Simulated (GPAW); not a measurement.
```xyz
3
Lattice="3.181 0.000 0.000 -1.590 2.755 0.000 0.000 0.000 16.058" Properties=species:S:1:pos:R:3 subject="1T-SnO2 monolayer in an electric field" method="GPAW, PAW setups; slab in vacuum (and 2 further levels or steps)" program="GPAW 26.7.0" settings_of_one_run="mode pw, cutoff 500 eV, PBE, k mesh (12, 12), fermi-dirac smearing, smearing width 0.05 eV, nbands 200, dipole on, probe 4.8 Å, vac 7 Å" cost="10 runs, 15 min in all on 1 thread of Arm Neoverse V2, shared host (the runs of this entry)" notes="The layer’s cell and atoms come from the relaxation; spin-orbit coupling and temperature are left out." work_function_upper_and_lower_face_fermi_level_placed_in_the_gap_by_the_smearing="7.327 and 7.334 eV" ionisation_energy_from_the_upper_face_highest_filled_level_on_the_mesh="8.45 eV" electron_affinity_from_the_upper_face_lowest_empty_kohn_sham_level_on_the_mesh="5.58 eV" dipole_along_the_normal="3.0e-4 e Å" induced_dipole_per_field="0.146 e Å per V/Å" out_of_plane_polarisability_per_area_alpha_eps_0_a="3.01 Å"
O     1.590    0.918    7.000
Sn    0.000    0.000    8.029
O     0.000    1.836    9.058
```

[Logs are printed without paths, hosts, clocks, repeated set-up lines and the standing remarks that a program may print on its own settings, such as how far it seeks lower states.]

[Hosts, paths, dates, database ids (printed as entryN), source tags and the programs' standing remarks are cut or masked in the printed files.]
